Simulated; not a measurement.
# Simulated STM of Ir(100)-p(2x2)-Sn surface alloy, part 3 of 3

Aim: Tersoff-Hamann images and vacuum spectra of Ir(100)-p(2x2)-Sn surface alloy.

Plane-wave DFT, PBEsol, built-in PAW (the session's first sound run).

So far, work function, upper face (eV): step 2 (relaxation) 5.03; step 3 (band densities for the images) 5.04.

### Step 4. A changed input

Level of this step: plane-wave DFT, PBEsol, built-in PAW; Tersoff-Hamann images.

A run with a changed input: it repeats the earlier run that gave the images with kpoints.mp_grid.grid from [12, 12, 1] to [3, 3, 1]; its output block differs too.

Contents of input.yaml:

```yaml
crystal:
  lattice:
    - [5.4305800795, 0.0, 0.0]
    - [0.0, 5.4305800795, 0.0]
    - [0.0, 0.0, 23.06]
  atoms:
    - { symbol: Ir, position: [0.25, 0.25, 0.3686036427] }
    - { symbol: Ir, position: [0.25, 0.75, 0.3686036427] }
    - { symbol: Ir, position: [0.75, 0.25, 0.3686036427] }
    - { symbol: Ir, position: [0.75, 0.75, 0.3686036427] }
    - { symbol: Ir, position: [0.0, 0.0, 0.4518647008] }
    - { symbol: Ir, position: [0.0, 0.5, 0.4518647008] }
    - { symbol: Ir, position: [0.5, 0.0, 0.4518647008] }
    - { symbol: Ir, position: [0.5, 0.5, 0.4518647008] }
    - { symbol: Ir, position: [0.2500406877, 0.2500406877, 0.5343547319] }
    - { symbol: Ir, position: [0.2500406877, 0.7499593123, 0.5343547319] }
    - { symbol: Ir, position: [0.7499593123, 0.2500406877, 0.5343547319] }
    - { symbol: Ir, position: [0.7499593123, 0.7499593123, 0.5343547319] }
    - { symbol: Ir, position: [0.0, 0.0, 0.6133762907] }
    - { symbol: Ir, position: [0.0, 0.5, 0.6143831344] }
    - { symbol: Ir, position: [0.5, 0.0, 0.6143831344] }
    - { symbol: Sn, position: [0.5, 0.5, 0.638478222] }
kpoints:
  mp_grid: { grid: [3, 3, 1] }
hamiltonian:
  xc: pbesol
scf:
  occupations: { method: fermi_dirac, width: 0.05 }
  convergence: { dr2_threshold: 1.0e-09 }
  n_extra_bands: 31
efield:
  axis: 3
  dipole_correction: true
  ramp_position: 0.97
  ramp_width: 0.06
output:
  band_densities: [{ e_range: [-0.5, 0] }, { e_range: [0, 0.5] }]
  write_potential: true
  write_density: true
  volumetric_format: npy
```

Run with:

```console
$ dft run input.yaml --threads 4 --pin off --max-ram 6144MiB --backend cpu --events-out ev --progress --plain --runs-dir out
```

Numbers of over 12 decimals in the logs are rounded to 6 here.

The program printed:

```text
[...]
Crystal: 16 atoms, lattice volume = 680.067 Å³
Basis set: ecut = 420 eV, 13281 PW (Γ)
Bands: 166, of which v1, the nominal top of the filled ones, is band 135 counted from 1 (134 counted from 0)
Symmetry: 8 space group operations
[...]
k-points: 3 of 9
[...]
SCF iter   1: F=—  HF=-182924.809620 eV  |F-HF|=—  |Δ(HF+E_count)|=         —  Δρ=9.63e-3  dr2=2.64e0  ethr=1.77e-3  p=0.109 e·Å  D=2.89e-2 V/Å  ΔV_dip=-0.67 eV  dr2_dipole=5.22e-3  V_vac-E_F(+/−)=4.67/5.34 eV  ⟨swp⟩=8.0  Hψ=2093  notcnv=0  defer=24
[...]
SCF iter  13: F=-182924.658174 eV  HF=-182924.658174 eV  |F-HF|=3.20e-10  |Δ(HF+E_count)|=   3.93e-9  Δρ=1.62e-7  dr2=4.58e-10  ethr=1.00e-12  p=0.101 e·Å  D=2.69e-2 V/Å  ΔV_dip=-0.62 eV  dr2_dipole=4.21e-14  V_vac-E_F(+/−)=5.03/5.65 eV  ⟨swp⟩=19.3  Hψ=1960  notcnv=0
SCF 1 converged in 13 iterations: F = -182924.658174 eV  dr2 = 4.58e-10
[...]
SCF converged after 13 iterations
Free energy (F): -182924.658174 eV
[...]
Internal energy: -182924.448113 eV  (E = F + TS)
E sigma→0 (E₀):  -182924.553143 eV
Entropy (-TS):   -0.210061 eV (-13.129 meV/atom)
Fermi energy:    4.865426 eV
Dipole field:    D = 0.026918 V/Å  (p = 0.101166 e·Å, saw-weighted, corrected)
Work function:   Φ+ = 5.0307 eV   Φ− = 5.6515 eV
[...]
--- Band table (eV) ---
  k-point 0: bands = [... 131 lower, 4.9925, 5.3007, 5.4520, 5.4520, 5.5495, 5.7636, 5.7951, 5.8018, ... 27 higher]
  k-point 1: bands = [... 131 lower, 4.6791, 4.7820, 4.8465, 4.9562, 5.1721, 5.3337, 5.3641, 5.5398, ... 27 higher]
  k-point 2: bands = [... 131 lower, 4.3492, 4.4009, 4.4918, 4.5688, 4.7791, 4.8382, 4.9351, 4.9474, ... 27 higher]
--- Band densities, each state counted as filled ---
  window                                       electrons  max residual (eV)  cut levels
  e_range: [-0.5, 0]                           10.888889             2.2e-6           0
  e_range: [0, 0.5]                             8.888889             3.6e-5           0
```

Run time: 15 s. Hardware: 4 threads of Arm Neoverse V2, shared host; peak memory 1.7 GiB.

```
                                    quantity  this run  earlier run  difference
              work function, upper face (eV)     5.031        5.041     -0.0100
              work function, lower face (eV)     5.651        5.642      0.0090
               dipole along the normal (e·Å)    0.1012      0.09806      0.0031
              decay constant at -0.5 V (Å⁻¹)     1.251        1.267      -0.016
corrugation at -0.5 V, setpoint from 3 Å (Å)    0.3778       0.1492        0.23
              decay constant at +0.5 V (Å⁻¹)     1.292        1.249       0.042
corrugation at +0.5 V, setpoint from 3 Å (Å)    0.4778       0.4902      -0.012
```

What moves beyond 0.01 in its unit (for the dipole 0.5 % and 5e-5 e·Å, for corrugations under 0.1 Å a tenth of their size): corrugation at -0.5 V, setpoint from 3 Å (+0.229 Å), dipole along the normal (+0.0031 e·Å), decay constant at +0.5 V (+0.0423 Å⁻¹), decay constant at -0.5 V (-0.0158 Å⁻¹) and corrugation at +0.5 V, setpoint from 3 Å (-0.0124 Å).

The change shows in the results, which are not taken further.

### Step 5. Varying the input: efield.amplitude = 0.1

Another changed input: it repeats the earlier run that gave the images with efield.amplitude to 0.1; its output block differs too.

Edit input.yaml of step 4 so:

```diff
@@ -23,3 +23,3 @@
 kpoints:
-  mp_grid: { grid: [3, 3, 1] }
+  mp_grid: { grid: [12, 12, 1] }
 hamiltonian:
@@ -35,2 +35,3 @@
   ramp_width: 0.06
+  amplitude: 0.1
 output:
```

The program printed:

```text
[...]
Crystal: 16 atoms, lattice volume = 680.067 Å³
Basis set: ecut = 420 eV, 13281 PW (Γ)
Bands: 166, of which v1, the nominal top of the filled ones, is band 135 counted from 1 (134 counted from 0)
Symmetry: 8 space group operations
[...]
k-points: 28 of 144
[...]
SCF iter   1: F=—  HF=-182927.664681 eV  |F-HF|=—  |Δ(HF+E_count)|=         —  Δρ=3.07e-2  dr2=1.09e1  ethr=3.10e-3  p=0.145 e·Å  D=3.86e-2 V/Å  ΔV_dip=-0.89 eV  dr2_dipole=1.26e-4  V_vac-E_F(+/−)=7.39/6.17 eV  ⟨swp⟩=8.4  Hψ=20736  notcnv=0  defer=100
[...]
SCF iter  13: F=-182924.875269 eV  HF=-182924.875269 eV  |F-HF|=6.69e-10  |Δ(HF+E_count)|=   4.60e-9  Δρ=1.71e-7  dr2=2.95e-10  ethr=1.00e-12  p=0.247 e·Å  D=6.57e-2 V/Å  ΔV_dip=-1.52 eV  dr2_dipole=1.80e-11  V_vac-E_F(+/−)=5.62/5.03 eV  ⟨swp⟩=16.6  Hψ=17376  notcnv=0
SCF 1 converged in 13 iterations: F = -182924.875269 eV  dr2 = 2.95e-10
[...]
SCF converged after 13 iterations
Free energy (F): -182924.875269 eV
[...]
Internal energy: -182924.713629 eV  (E = F + TS)
E sigma→0 (E₀):  -182924.794449 eV
Entropy (-TS):   -0.161639 eV (-10.102 meV/atom)
Fermi energy:    4.870209 eV
Dipole field:    D = 0.065712 V/Å  (p = 0.246964 e·Å, saw-weighted, corrected)
Work function:   not extracted (applied field tilts the vacuum); planar V_es + V_field profile in the machine report
[...]
--- Band table (eV; the first three rows and the last of 28) ---
  k-point 0: bands = [... 131 lower, 5.0027, 5.2605, 5.4352, 5.4352, 5.5246, 5.7358, 5.7589, 5.7761, ... 27 higher]
  k-point 1: bands = [... 131 lower, 4.9634, 5.2419, 5.3067, 5.4495, 5.4861, 5.5801, 5.5871, 5.7298, ... 27 higher]
  k-point 2: bands = [... 131 lower, 4.9553, 5.2245, 5.2456, 5.3413, 5.4267, 5.4483, 5.5480, 5.5688, ... 27 higher]
  k-point 27: bands = [... 131 lower, 3.6593, 4.0159, 4.0159, 4.1304, 4.4219, 4.5095, 4.5769, 4.6869, ... 27 higher]
--- Band densities, each state counted as filled ---
  window                                       electrons  max residual (eV)  cut levels
  e_range: [-0.5, 0]                           10.638889             4.0e-6           0
  e_range: [0, 0.5]                             8.375000             2.6e-5           0
```

The job ended after 2.5 min (4 threads; peak memory 4.4 GiB).

Numbers from this step:

* energy at zero smearing: -182924.7944 eV
* dipole along the normal: 0.2470 e·Å
* decay constant at -0.5 V: 1.301 Å⁻¹
* decay constant at +0.5 V: 1.285 Å⁻¹

Tip height over the top atom over a1 and a2. Constant current at the density 6.618e-05 e/Å^3, sample bias -0.5 V.

Values in Å, 12 rows by 16 columns, each cell a mean:
```
3.07 3.06 3.04 3.02 3.00 3.01 3.02 3.04 3.04 3.03 3.02 3.00 3.00 3.02 3.04 3.06
3.04 3.03 3.01 2.98 2.97 2.98 2.99 3.01 3.02 3.01 2.99 2.97 2.97 2.99 3.01 3.03
3.02 3.01 2.98 2.96 2.94 2.95 2.97 2.98 2.99 2.98 2.96 2.94 2.94 2.96 2.99 3.01
3.02 3.01 2.98 2.96 2.94 2.95 2.96 2.98 2.99 2.98 2.96 2.94 2.94 2.96 2.99 3.01
3.04 3.03 3.01 2.98 2.97 2.97 2.98 2.99 3.00 2.99 2.98 2.97 2.97 2.99 3.01 3.03
3.05 3.04 3.02 3.00 2.98 2.98 3.00 3.01 3.01 3.01 2.99 2.98 2.99 3.00 3.03 3.04
3.04 3.03 3.02 2.99 2.98 2.98 2.99 3.00 3.01 3.00 2.99 2.98 2.98 3.00 3.02 3.04
3.02 3.01 2.99 2.97 2.95 2.95 2.97 2.98 2.99 2.98 2.97 2.95 2.95 2.97 3.00 3.02
3.01 3.00 2.98 2.95 2.94 2.94 2.96 2.98 2.98 2.98 2.96 2.94 2.94 2.96 2.98 3.00
3.03 3.02 3.00 2.97 2.96 2.96 2.98 3.00 3.01 3.00 2.98 2.96 2.96 2.98 3.00 3.02
3.06 3.05 3.03 3.00 2.99 3.00 3.01 3.03 3.03 3.03 3.01 2.99 2.99 3.01 3.03 3.05
3.08 3.07 3.05 3.03 3.01 3.02 3.03 3.05 3.05 3.04 3.03 3.01 3.01 3.03 3.05 3.07
```
Columns: a1 from 0 to 0.95; rows upwards: a2 from 0 to 0.95.

Tip height over the top atom over a1 and a2. Constant current at the density 6.358e-05 e/Å^3, sample bias +0.5 V.

Ten even steps from '_' (2.76 Å) to '@' (3.24 Å):
```
__________..--==++******++==--..________
__________..--==++******++==--..________
__________..::==++******++==::..________
__________..::==++******++==::..________
..........::--==****##****==--::........
------::::--==++**######**++==--::::----
============++**##%%%%%%##**++==========
++++++++++****##%%@@@@@@%%##****++++++++
************##%%@@@@@@@@@@%%##**********
**********####%%@@@@@@@@@@%%####********
************##%%@@@@@@@@@@%%##**********
++++++++++****##%%@@@@@@%%##****++++++++
============++**##%%%%%%##**++==========
------::::--==++**######**++==--::::----
..........::--==****##****==--::........
__________..::==++******++==::..________
__________..::==++******++==::..________
__________..--==++******++==--..________
__________..--==++******++==--..________
..________..--==++******++==--..________
```
Columns: a1 from 0 to 0.95; rows upwards: a2 from 0 to 0.95.

```
                                    quantity  this run  earlier run  difference
               dipole along the normal (e·Å)    0.2470      0.09806        0.15
              decay constant at -0.5 V (Å⁻¹)     1.301        1.267       0.035
corrugation at -0.5 V, setpoint from 3 Å (Å)    0.1488       0.1492     -3.8e-4
              decay constant at +0.5 V (Å⁻¹)     1.285        1.249       0.036
corrugation at +0.5 V, setpoint from 3 Å (Å)    0.4812       0.4902     -0.0090
```

The applied field differs between the two, so the dipoles differ in any case.

Besides the dipole, what moves beyond 0.01 in its unit (for the dipole 0.5 % and 5e-5 e·Å, for corrugations under 0.1 Å a tenth of their size): decay constant at +0.5 V (+0.0358 Å⁻¹) and decay constant at -0.5 V (+0.0346 Å⁻¹).

### Step 6. Outcome

```yaml
work_function: 5.04 eV
filled_states_sample_bias_minus_0p1_v_setpoint_the_mean_density_at_3_a: corrugation 0.27 Å, highest over Sn
filled_states_sample_bias_minus_0p1_v_setpoint_the_mean_density_at_5_a: corrugation 0.043 Å, highest over Sn
filled_states_sample_bias_minus_0p5_v_setpoint_the_mean_density_at_3_a: corrugation 0.15 Å, highest over Ir
filled_states_sample_bias_minus_0p5_v_setpoint_the_mean_density_at_5_a: corrugation 0.14 Å, highest over Ir
filled_states_sample_bias_minus_1_v_setpoint_the_mean_density_at_3_a: corrugation 0.13 Å, highest over Ir
filled_states_sample_bias_minus_1_v_setpoint_the_mean_density_at_5_a: corrugation 0.11 Å, highest over Ir
empty_states_sample_bias_plus_0p1_v_setpoint_the_mean_density_at_3_a: corrugation 0.36 Å, highest over Sn
empty_states_sample_bias_plus_0p1_v_setpoint_the_mean_density_at_5_a: corrugation 0.26 Å, highest over Sn
empty_states_sample_bias_plus_0p5_v_setpoint_the_mean_density_at_3_a: corrugation 0.49 Å, highest over Sn
empty_states_sample_bias_plus_0p5_v_setpoint_the_mean_density_at_5_a: corrugation 0.33 Å, highest over Sn
empty_states_sample_bias_plus_1_v_setpoint_the_mean_density_at_3_a: corrugation 0.48 Å, highest over Sn
empty_states_sample_bias_plus_1_v_setpoint_the_mean_density_at_5_a: corrugation 0.32 Å, highest over Sn
```

What this shows: The bright spots lie over Sn or, by bias and height, over Ir in the filled states and over Sn in the empty states, with corrugations from 0.043 to 0.49 Å. Between 3 and 5 Å the density falls as exp(−2κz) with κ from 1.21 to 1.28 Å⁻¹, so the current drops by a factor of 11 to 13 per ångström. Windows of 0.1 eV or less hold few states of the mesh, so their images are sensitive to sampling. The Tersoff-Hamann model takes an s-wave tip and leaves out forces between tip and sample. The in-plane cell was held at the value typed in, not relaxed. Spin-orbit coupling is left out, which matters for the bands of elements this heavy.

[Logs are printed without paths, hosts, clocks, repeated set-up lines and the standing remarks that a program may print on its own settings, such as how far it seeks lower states.]

[Hosts, paths, dates, database ids (printed as entryN), source tags and the programs' standing remarks are cut or masked in the printed files.]
